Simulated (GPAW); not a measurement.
## A GW run on MgO (honeycomb monolayer) in GPAW, with inputs changed

What do changed inputs do to GW on MgO (honeycomb monolayer)?

Main program and level: GPAW 26.7.0; PBE and many-body steps on it, plane waves.

**1. Starting point**

The cell holds 2 atoms: 1 Mg and 1 O. Its edges and angles: a = 3.299 Å, b = 3.299 Å, c = 11.400 Å, α = 90.0°, β = 90.0°, γ = 120.0°. Vacuum lies along c.

As a file:

```xyz
2
Lattice="3.2992 0.0000 0.0000 -1.6496 2.8572 0.0000 0.0000 0.0000 11.4000" Properties=species:S:1:pos:R:3
Mg    0.0000    1.9048    5.7003
O     1.6496    0.9524    5.6995
```

The structure was relaxed with PBE. The runs that relaxed it are not among those shown.

**2. Base**

This step: GPAW 26.7.0; G0W0 on PBE, plane waves, PAW.

G0W0 replaces the xc potential by the self-energy, built once from these orbitals. Only a window of levels is corrected, while the sums run over the empty bands that the input names.

run.py reads:

```python
import json
import numpy as np
from gpaw.mpi import world
from gpaw.response.g0w0 import G0W0

gw = G0W0('full.gpw',
    filename='gw',
    kpts=[0, 9],
    bands=(6, 10),
    ecut=24,
    nbands=28,
    truncation='2D',
    integrate_gamma='sphere',
    q0_correction=True,
    frequencies={'type': 'nonlinear', 'domega0': 0.15, 'omega2': 15.0},
    eta=0.1,
    nblocksmax=True)
gw.calculate()
res = {mode: {k: v for k, v in r.items() if k != 'sigma_eskwn'}
       for mode, r in gw.all_results.items()}

if world.rank == 0:
    with open('result.json', 'w') as f:
        json.dump(res, f, default=lambda x: x.tolist())
```

Command:

```bash
$ mpirun -n 4 gpaw python run.py
```

Numbers of over 12 decimals in the logs are rounded to 6 here.

The log of the run:

```text
Using integrator: PointIntegrator
NonLinearFrequencyDescriptor(from 0.000 to 95.411 eV, 176 points)
Nonperiodic BCs:  [False False  True]
Using integrator: PointIntegrator
NonLinearFrequencyDescriptor(from 0.000 to 95.411 eV, 176 points)
Nonperiodic BCs:  [False False  True]
Applying analytical 2D correction to W:
    Evaluating Gamma point contribution to W on a 11x11x1 grid
  ___  _ _ _
 |   || | | |
 | | || | | |
 |__ ||_____|
 |___|

BZ k-points: Symmetries present (total): 6

  [... matrices ...]
144 k-points: 12 x 12 x 1 Monkhorst-Pack grid + [1/24,1/24,0.000000]
19 k-points in the irreducible part of the Brillouin zone
       k-points in crystal coordinates                weights
   0:    -0.00000000   -0.00000000    0.00000000          1/144
   1:     0.08333333   -0.00000000    0.00000000          6/144
   2:     0.16666667   -0.08333333    0.00000000          6/144
   3:     0.16666667   -0.00000000    0.00000000          6/144
   4:     0.25000000   -0.08333333    0.00000000         12/144
   5:     0.25000000   -0.00000000    0.00000000          6/144
   6:     0.33333333   -0.16666667    0.00000000          6/144
   7:     0.33333333   -0.08333333    0.00000000         12/144
   8:     0.33333333   -0.00000000    0.00000000          6/144
   9:     0.33333333    0.33333333    0.00000000          2/144
          ...
  18:     0.50000000    0.50000000    0.00000000          3/144

Distributing spins, k-points and bands (1 x 2 x 4) over 1 process
Number of blocks: 4

Quasi particle states:
k-points (IBZ indices): [0, 9]
Band range: (6, 10)
  [... matrices ...]
Computational parameters:
Plane wave cut-off: 24 eV
Number of bands: 28
Coulomb cutoff: 2D
Broadening: 0.1 eV

fxc modes: GW
Kernel: RPA
Using full-frequency real axis integration
Summing all q:

Calculating screened Coulomb potential
2D Coulomb truncation
NonLinearFrequencyDescriptor(from 0.000 to 95.411 eV, 176 points)
Removing empty qpoint cache files...

Calculating chi0 body with:
    Ground state adapter containing:
    Number of spins: 1
    Number of kpoints: 144
    Number of irreducible kpoints: 19
    Number of completely occupied states: 8
    Number of partially occupied states: 8
    Occupied states memory: 3.41796875 M / cpu

    Linear response parametrization:
    q_c: [-2.0816681711721685e-17, -2.0816681711721685e-17, 0.0]
    Number of frequency points: 176
    Planewave cutoff: 24.0
    Number of bands: 28
    Number of planewaves: 39
    Broadening (eta): 0.1
    comm.size: 4
    kncomm.size: 1
    blockcomm.size: 4

    Memory estimate of potentially large arrays:
        chi0_wGG: 1.021179 M / cpu
Integrating chi0 body.

Symmetries of q_c:
    Direct symmetries (Uq -> q): 6
    Indirect symmetries (TUq -> q): 6
In total 12 allowed symmetries.

  [... matrices ...]
19 groups of equivalent kpoints. 86.805556% reduction.

Integral kind: spectral function
Integrating chi0 head and wings.

Symmetries of q_c:
    Direct symmetries (Uq -> q): 6
    Indirect symmetries (TUq -> q): 6
In total 12 allowed symmetries.

  [... matrices ...]
19 groups of equivalent kpoints. 86.805556% reduction.

Integral kind: spectral function wings

Calculating chi0 body with:
    Ground state adapter containing:
    Number of spins: 1
    Number of kpoints: 144
    Number of irreducible kpoints: 19
    Number of completely occupied states: 8
    Number of partially occupied states: 8
[... the further q-points ...]

Results:
f:      Occupation numbers
eps:     KS-eigenvalues [eV]
vxc:     KS vxc [eV]
exx:     Exact exchange [eV]
sigma:   Self-energies [eV]
dsigma:  Self-energy derivatives
Z:       Renormalization factors
qp:      QP-energies [eV]

k-point 0 (0): (-0.000, -0.000, 0.000)                GW
band       f     eps     vxc     exx   sigma  dsigma       Z      qp
                                                                   GW
   6   1.000  -4.118 -20.033 -25.802   3.186  -0.275   0.784  -6.144
   7   1.000  -4.118 -20.033 -25.802   3.186  -0.275   0.784  -6.144
   8   0.000  -0.422  -6.024  -3.155  -1.321  -0.115   0.897   0.967
   9   0.000   1.457  -5.218  -3.101  -0.845  -0.109   0.902   2.605

k-point 1 (9): (0.333, 0.333, 0.000)                GW
band       f     eps     vxc     exx   sigma  dsigma       Z      qp
                                                                   GW
   6   1.000  -5.375 -18.104 -24.172   3.256  -0.308   0.765  -7.526
   7   1.000  -3.797 -18.419 -24.074   2.959  -0.279   0.782  -5.905
   8   0.000   4.880  -5.564  -2.033  -1.669  -0.160   0.862   6.485
   9   0.000   5.222  -7.418  -3.623  -1.693  -0.193   0.839   6.984
```

Elapsed: 74 s, on 4 MPI ranks of Arm Neoverse V1, shared host; peak memory 2 GiB; 4.9 min of CPU time.

This step gave:

```yaml
g0w0_gap_on_the_points_computed: 6.872 eV
least_direct_g0w0_gap_on_the_computed_points: 7.111 eV
z_at_the_valence_top: 0.7821
z_at_the_conduction_bottom: 0.8971
starting_gap_on_the_mesh: 3.375 eV
k_of_the_valence_top: 0.3333, 0.3333, 0
k_of_the_conduction_bottom: 0, 0, 0
```

The gap on the mesh goes from 3.38 eV to 6.87 eV, a correction of +3.50 eV.

**3. Point outside the list**

run.py: that of step 2 with these lines changed.

```diff
@@ -7,6 +7,6 @@
     filename='gw',
-    kpts=[0, 9],
+    kpts=[24],
     bands=(6, 10),
-    ecut=24,
-    nbands=28,
+    ecut=32,
+    nbands=44,
     truncation='2D',
```

Command:

```bash
$ mpirun -n 4 gpaw python run.py
```

The log of the run:

```text
Using integrator: PointIntegrator
NonLinearFrequencyDescriptor(from 0.000 to 106.126 eV, 181 points)
Nonperiodic BCs:  [False False  True]
Using integrator: PointIntegrator
NonLinearFrequencyDescriptor(from 0.000 to 106.126 eV, 181 points)
Nonperiodic BCs:  [False False  True]
Applying analytical 2D correction to W:
    Evaluating Gamma point contribution to W on a 11x11x1 grid
  ___  _ _ _
 |   || | | |
 | | || | | |
 |__ ||_____|
 |___|

--- the script ended with ---
IndexError: index 24 is out of bounds for axis 0 with size 19
```

It took 13 s on 4 MPI ranks; peak memory 0.74 GiB.

The run stopped with an error after 13 s.

The program's words: IndexError: index 24 is out of bounds for axis 0 with size 19

The fault put into this input: point outside the list.

**4. The runs together**

Times are wall times on 4 MPI ranks of Arm Neoverse V1, shared host, good to a factor of about two.

```csv
run,mesh,bands,screening cutoff (eV),DFT gap (eV),gap on the mesh (eV),direct (eV),time
base,12×12×1,28,24,3.375,6.872,7.111,74 s
```

**5. Outcome**

| Item | Value |
| --- | --- |
| base | 6.872 eV |
| known limits | not at the basis limit |

What this shows: Bands and cutoff are finite, so the gap is not at the basis limit. The miss can reach some tenths of an eV and take either sign; the mesh is an error of its own. These stock PAW sets were not made for GW. In the G0W0 run levels were corrected at 2 k points alone, so a gap called «on the mesh» is the least over those, and an edge elsewhere would be missed. Mesh or cutoff lie under what a gap needs, so these runs test behaviour and cost; their gaps are not to be quoted.

[Paths, hosts, dates, memory and timing lines, banners, echoed tables and standing remarks are left out of the program output.]

[Logs are printed without paths, hosts, clocks, repeated set-up lines and the standing remarks that a program may print on its own settings, such as how far it seeks lower states.]

[Runs of the session that timed out or met a known fault of the program may be left out.]

[Hosts, paths, dates, database ids (printed as entryN), source tags and the programs' standing remarks are cut or masked in the printed files.]
